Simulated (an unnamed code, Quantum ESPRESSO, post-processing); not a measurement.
# honeycomb BP, 1 layer in a field-effect set-up, part 4 of 8

How rigid are the bands of honeycomb BP, 1 layer under field-effect doping?

Quantum ESPRESSO 7.5; plane-wave DFT, LDA, GBRV ultrasoft pseudopotentials; geometry by the unnamed code with PAW datasets.

So far. Step 3 (Ground state: neutral sheet, no gate): The run needed 16 iterations to bring the estimated error under 1e-07 Ry. Step 6 (Band structure: neutral sheet, no gate): Along this path the valence top lies at K and the conduction bottom at K.

### 7. Self-consistent run: charge -0.0357 e against a gate

gate = .true. adds a charged plate at zgate that balances tot_charge; a barrier (block_1 to block_2, block_height) keeps the electrons off it, and dipfield leaves the far side free of field. Negative tot_charge adds electrons. The total energies that the log prints beside a gate are not used here.

Contents of g1.in:

```
&control
  prefix = 'g1'
  outdir = './out'
  pseudo_dir = './pseudo'
  calculation = 'scf'
  tprnfor = .true.
  tefield = .true.
  dipfield = .true.
  gate = .true.
/
&system
  ibrav = 0
  nat = 2
  ntyp = 2
  ecutwfc = 40
  ecutrho = 200
  occupations = 'smearing'
  smearing = 'fd'
  degauss = 0.004
  edir = 3
  emaxpos = 0.251636
  eopreg = 0.01
  eamp = 0.0
  zgate = 0.263636
  block = .true.
  block_1 = 0.172727
  block_2 = 0.354545
  block_height = 2.0
  tot_charge = -0.0357
  nbnd = 10
/
&electrons
  conv_thr = 1e-07
  mixing_beta = 0.4
  electron_maxstep = 120
  mixing_mode = 'local-TF'
  startingpot = 'file'
/
ATOMIC_SPECIES
  P   30.9738  p_lda_v1.5.uspp.F.UPF
  B   10.8100  b_lda_v1.4.uspp.F.UPF
CELL_PARAMETERS angstrom
  3.21398462625137 0.00000000000000 0.00000000000000
  -1.60699231312569 2.78339233370633 -0.00000000000000
  0.00000000000000 0.00000000000000 22.00000000000000
ATOMIC_POSITIONS crystal
  P   0.666666666667 0.333333333333 0.499999988384
  B   0.333333333333 0.666666666667 0.500000011616
K_POINTS automatic
  12 12 1 0 0 0
```

Run with:

```
$ cp -r out/g0.save out/g1.save
$ OMP_NUM_THREADS=1 mpirun -n 2 pw.x -nk 2 -in g1.in > g1.out
```

The log of the run:

```text
[banner, memory and clock lines left out]
Program PWSCF v.7.5 starts
[citation notice left out]

[...]
Message from routine setup:
[...]
bravais-lattice index     =            0
     lattice parameter (alat)  =       6.0736  a.u.
     unit-cell volume          =    1328.1206 (a.u.)^3
     number of atoms/cell      =            2
     number of atomic types    =            2
     number of electrons       =         8.04
     number of Kohn-Sham states=           10
     kinetic-energy cutoff     =      40.0000  Ry
     charge density cutoff     =     200.0000  Ry
     scf convergence threshold =      1.0E-07
     mixing beta               =       0.4000
     number of iterations used =            8  local-TF  mixing
     Exchange-correlation=  SLA  PZ   NOGX NOGC
                           (   1   1   0   0   0   0   0)

[...]
PseudoPot. # 1 for P  read from file:
     ./pseudo/p_lda_v1.5.uspp.F.UPF
     Pseudo is Ultrasoft + core correction, Zval =  5.0
     Generated by new atomic code, or converted to UPF format
     Using radial grid of  903 points,  6 beta functions with:
                l(1) =   0
                l(2) =   0
                l(3) =   1
                l(4) =   1
                l(5) =   2
                l(6) =   2
     Q(r) pseudized with  8 coefficients,  rinner =    1.300   1.300   1.300
                                                       1.300   1.300

     PseudoPot. # 2 for B  read from file:
     ./pseudo/b_lda_v1.4.uspp.F.UPF
     Pseudo is Ultrasoft + core correction, Zval =  3.0
     Generated by new atomic code, or converted to UPF format
     Using radial grid of  781 points,  4 beta functions with:
                l(1) =   0
                l(2) =   0
                l(3) =   1
                l(4) =   1
     Q(r) pseudized with  8 coefficients,  rinner =    1.100   1.100   1.100

     atomic species   valence    mass     pseudopotential
     P                 5.00    30.97380     P ( 1.00)
     B                 3.00    10.81000     B ( 1.00)

      6 Sym. Ops. (no inversion) found

                                    s                        frac. trans.

      isym =  1     identity

 cryst.   s( 1) = (     1          0          0      )
                  (     0          1          0      )
                  (     0          0          1      )

 cart.    s( 1) = (  1.0000000 -0.0000000  0.0000000 )
                  (  0.0000000  1.0000000  0.0000000 )
                  (  0.0000000  0.0000000  1.0000000 )

      isym =  2     120 deg rotation - cryst. axis [0,0,1]

 cryst.   s( 2) = (     0          1          0      )
                  (    -1         -1          0      )
                  (     0          0          1      )

 cart.    s( 2) = ( -0.5000000 -0.8660254  0.0000000 )
                  (  0.8660254 -0.5000000  0.0000000 )
                  (  0.0000000  0.0000000  1.0000000 )

      isym =  3     120 deg rotation - cryst. axis [0,0,-1]

 cryst.   s( 3) = (    -1         -1          0      )
                  (     1          0          0      )
                  (     0          0          1      )

 cart.    s( 3) = ( -0.5000000  0.8660254  0.0000000 )
                  ( -0.8660254 -0.5000000  0.0000000 )
                  (  0.0000000  0.0000000  1.0000000 )

      isym =  4     inv. 180 deg rotation - cart. axis [1,0,0]

 cryst.   s( 4) = (    -1          0          0      )
                  (     1          1          0      )
                  (     0          0          1      )

 cart.    s( 4) = ( -1.0000000 -0.0000000  0.0000000 )
                  (  0.0000000  1.0000000  0.0000000 )
                  (  0.0000000  0.0000000  1.0000000 )

      isym =  5     inv. 180 deg rotation - cryst. axis [0,1,0]

 cryst.   s( 5) = (     1          1          0      )
                  (     0         -1          0      )
                  (     0          0          1      )

 cart.    s( 5) = (  0.5000000  0.8660254  0.0000000 )
                  (  0.8660254 -0.5000000  0.0000000 )
                  (  0.0000000  0.0000000  1.0000000 )

      isym =  6     inv. 180 deg rotation - cryst. axis [1,1,0]

 cryst.   s( 6) = (     0         -1          0      )
                  (    -1          0          0      )
                  (     0          0          1      )

 cart.    s( 6) = (  0.5000000 -0.8660254  0.0000000 )
                  ( -0.8660254 -0.5000000  0.0000000 )
                  (  0.0000000  0.0000000  1.0000000 )

[...]
number of k points=    19  Fermi-Dirac smearing, width (Ry)=  0.0040
[...]
Dense  grid:    63613 G-vectors     FFT dimensions: (  27,  27, 192)

     Smooth grid:    45395 G-vectors     FFT dimensions: (  25,  25, 180)

     Adding charged plate to compensate the charge of the system - add_gatefield
     see PRB 89, 245406 (2014), works only for 2D systems perpendicular to z
                                i.e. 3rd lattice vector is (0,0,c)

        prefactor of the potential in [Ha a.u.]:    -0.007022
               position of the gate within cell:     0.26364
         ion-gate + gate-gate contribution to the total energy:    -0.839553
                         gate-gate contribution:     0.001737

        Adding potential to prevent charge spilling into region of the gate
        Potential is linearly increased and decreased within the first/last eopreg of block_size
[...]
[...]
------------------
     c_bands:  1 eigenvalues not converged
[...]
negative rho (up, down):  1.616E-03 0.000E+00

[...]
Dipole               -0.2441 Ry au,         -0.6204 Debye
[...]
total energy              =     -22.71627297 Ry
     estimated scf accuracy    <       0.00002327 Ry

     iteration #  6     ecut=    40.00 Ry     beta= 0.40
[...]
[...]
------------------
[...]
negative rho (up, down):  1.214E-03 0.000E+00

[...]
Dipole               -0.2476 Ry au,         -0.6294 Debye
[...]
total energy              =     -22.71626535 Ry
     estimated scf accuracy    <       0.00001345 Ry

     iteration #  7     ecut=    40.00 Ry     beta= 0.40
[...]
[...]
------------------
[...]
negative rho (up, down):  7.125E-04 0.000E+00

[...]
Dipole               -0.2610 Ry au,         -0.6634 Debye
[...]
total energy              =     -22.71625025 Ry
     estimated scf accuracy    <       0.00000914 Ry

     iteration #  8     ecut=    40.00 Ry     beta= 0.40
[...]
[...]
------------------
[...]
negative rho (up, down):  4.597E-04 0.000E+00

[...]
Dipole               -0.2669 Ry au,         -0.6783 Debye
[...]
total energy              =     -22.71624926 Ry
     estimated scf accuracy    <       0.00000225 Ry

     iteration #  9     ecut=    40.00 Ry     beta= 0.40
[...]
[...]
------------------
[...]
negative rho (up, down):  4.091E-04 0.000E+00

[...]
Dipole               -0.2675 Ry au,         -0.6799 Debye
[...]
total energy              =     -22.71624931 Ry
     estimated scf accuracy    <       0.00000224 Ry

     iteration # 10     ecut=    40.00 Ry     beta= 0.40
[...]
[...]
------------------
[...]
negative rho (up, down):  2.433E-04 0.000E+00

[...]
Dipole               -0.2682 Ry au,         -0.6817 Debye
[...]
total energy              =     -22.71624873 Ry
     estimated scf accuracy    <       0.00000022 Ry

     iteration # 11     ecut=    40.00 Ry     beta= 0.40
[...]
[...]
------------------
[...]
negative rho (up, down):  2.177E-04 0.000E+00

[...]
Dipole               -0.2680 Ry au,         -0.6811 Debye
[...]
End of self-consistent calculation

          k = 0.0000 0.0000 0.0000 (  5603 PWs)   bands (ev):

   -17.0023  -7.6018  -5.0403  -5.0403   0.4624   1.2131   1.2131   1.8212
     2.1860   2.4337

     occupation numbers
     1.0000   1.0000   1.0000   1.0000   0.0000   0.0000   0.0000   0.0000
     0.0000   0.0000

          k = 0.0000 0.0962 0.0000 (  5645 PWs)   bands (ev):

   -16.8975  -7.4868  -5.5688  -5.2446   0.5718   1.0279   1.6404   1.9666
     2.4019   2.8665

     occupation numbers
     1.0000   1.0000   1.0000   1.0000   0.0000   0.0000   0.0000   0.0000
     0.0000   0.0000

[...]
the Fermi energy is    -2.2826 ev

!    total energy              =     -22.71624875 Ry
     estimated scf accuracy    <       0.00000004 Ry
     smearing contrib. (-TS)   =      -0.00015068 Ry
     internal energy E=F+TS    =     -22.71609807 Ry

     The total energy is F=E-TS. E is the sum of the following terms:
     one-electron contribution =    -140.53711814 Ry
     hartree contribution      =      71.48732610 Ry
     xc contribution           =      -8.84241156 Ry
     ewald contribution        =      56.01497908 Ry
     electric field correction =       0.00067948 Ry
     gate field correction     =      -0.83955303 Ry

     convergence has been achieved in  11 iterations

     negative rho (up, down):  2.177E-04 0.000E+00

     Forces acting on atoms (cartesian axes, Ry/au):

     atom    1 type  1   force =     0.00000000    0.00000000    0.00055439
     atom    2 type  2   force =     0.00000000    0.00000000   -0.00055439
     The non-local contrib.  to forces
     atom    1 type  1   force =     0.00000000   -0.00000000   -0.00080114
     atom    2 type  2   force =     0.00000000   -0.00000000   -0.00298408
     The ionic contribution  to forces
     atom    1 type  1   force =    -0.00000000    0.00000000   -0.00000272
     atom    2 type  2   force =     0.00000000   -0.00000000    0.00000272
     The local contribution  to forces
     atom    1 type  1   force =    -0.00000000    0.00000000   -0.06091043
     atom    2 type  2   force =     0.00000000   -0.00000000   -0.03487619
     The core correction contribution to forces
     atom    1 type  1   force =     0.00000000   -0.00000000   -0.00008379
     atom    2 type  2   force =    -0.00000000    0.00000000   -0.00001145
     The Hubbard contrib.    to forces
     atom    1 type  1   force =     0.00000000    0.00000000    0.00000000
     atom    2 type  2   force =     0.00000000    0.00000000    0.00000000
     The SCF correction term to forces
     atom    1 type  1   force =    -0.00000000   -0.00000000    0.00023355
     atom    2 type  2   force =    -0.00000000    0.00000000    0.00014697

     Gate contribution to forces:
     atom    1 type  1   force =    -0.00000000    0.00000000    0.03702260
     atom    2 type  2   force =    -0.00000000    0.00000000    0.02221356

     Total force =     0.000784     Total SCF correction =     0.000276
     SCF correction compared to forces is large: reduce conv_thr to get better values

[...]
```

This step gave:

- Fermi energy: -2.283 eV

The run needed 11 iterations to bring the estimated error under 1e-07 Ry.

### 8. Valence density

Contents of g1.rho.in:

```
&inputpp
  prefix = 'g1'
  outdir = './out'
  filplot = 'g1.rho.dat'
  plot_num = 0
/
```

Run with:

```
$ OMP_NUM_THREADS=1 mpirun -n 2 pp.x -in g1.rho.in > g1.rho.out
```

Read from the output:

| Quantity | Value |
| --- | --- |
| electrons by integration | 8.036 e |

The density integrates to 8.036 electrons, as the 8.04 of the input ask.

### 9. Electrostatic potential

The potential should show the barrier, the kink at the plate, the step of the dipole correction and a flat far side.

Contents of g1.pot.in:

```
&inputpp
  prefix = 'g1'
  outdir = './out'
  filplot = 'g1.pot.dat'
  plot_num = 11
/
```

Run with:

```
$ OMP_NUM_THREADS=1 mpirun -n 2 pp.x -in g1.pot.in > g1.pot.out
```

The log of the run:

```text
[banner, memory and clock lines left out]
Program POST-PROC v.7.5 starts
[citation notice left out]

[...]
./out/g1.save/

[...]
negative rho (up, down):  2.177E-04 0.000E+00

     Adding external electric field

     Computed dipole along edir(3) :
        Dipole               -0.2680 Ry au,         -0.6811 Debye
        Dipole field         -0.0025 Ry au,

        Potential amp.        0.2087 Ry
        Total length         41.1582 bohr

     Calling punch_plot, plot_num =  11

     Adding external electric field

     Computed dipole along edir(3) :
        Dipole               -0.2680 Ry au,         -0.6811 Debye
        Dipole field         -0.0025 Ry au,

        Potential amp.        0.2087 Ry
        Total length         41.1582 bohr

     Writing data to file  g1.pot.dat
     Message from routine chdens:
     namelist plot not found or invalid, exiting
```

Electrostatic potential energy of an electron, with the sawtooth; zero at the Fermi level. Table of potential energy, planar mean by z:

```
z (Å)  potential energy, planar mean (eV)
    0                                4.24
    1                                4.24
    2                                4.24
    3                                4.24
    4                                29.0
    5                                31.5
    6                                28.7
    7                                29.5
    8                                2.96
    9                                3.50
   10                               0.496
   11                               -23.5
   12                               0.587
   13                                4.06
   14                                4.24
   15                                4.24
   16                                4.24
   17                                4.24
   18                                4.24
   19                                4.24
   20                                4.24
   21                                4.24
```

### 10. Induced charge

Table of planar mean by z:

```
z (Å)  planar mean (e/Å³)
  5.5             -1.6e-7
  6.0             -7.7e-7
  6.5             -3.7e-6
  7.0             -1.7e-5
  7.5             -5.8e-5
  8.0              2.0e-6
  8.5              3.2e-4
  9.0             0.00107
  9.5             0.00231
 10.0             0.00308
 10.5             0.00142
 11.0             -9.2e-4
 11.5              6.9e-4
 12.0              1.5e-4
 12.5             -1.1e-4
 13.0             -7.5e-5
 13.5             -2.9e-5
 14.0             -8.9e-6
 14.5             -2.4e-6
 15.0             -6.2e-7
 15.5             -1.5e-7
```

Running integral, electrons below z against z:

z (Å), running integral, electrons below z (e/Å²) and a bar from the least value:
```
        6    0.00000 
        7   -0.00001 
        8   -0.00005 
        9    0.00041 ###
       10    0.00276 ####################
       11    0.00378 ############################
       12    0.00410 ##############################
       13    0.00402 #############################
       14    0.00399 #############################
       15    0.00399 #############################
       16    0.00399 #############################
       17    0.00399 #############################
       18    0.00399 #############################
       19    0.00399 #############################
       20    0.00399 #############################
       21    0.00399 #############################
```

(Continued in part 5 of 8.)

[Logs are printed without paths, hosts, clocks, repeated set-up lines and the standing remarks that a program may print on its own settings, such as how far it seeks lower states.]

[Hosts, paths, dates, database ids (printed as entryN), source tags and the programs' standing remarks are cut or masked in the printed files.]

[Maps of the electrostatic potential energy from the unnamed code leave out the sawtooth potential of an applied field or a dipole correction, so their vacuum need not be flat; planar profiles and work functions include it.]
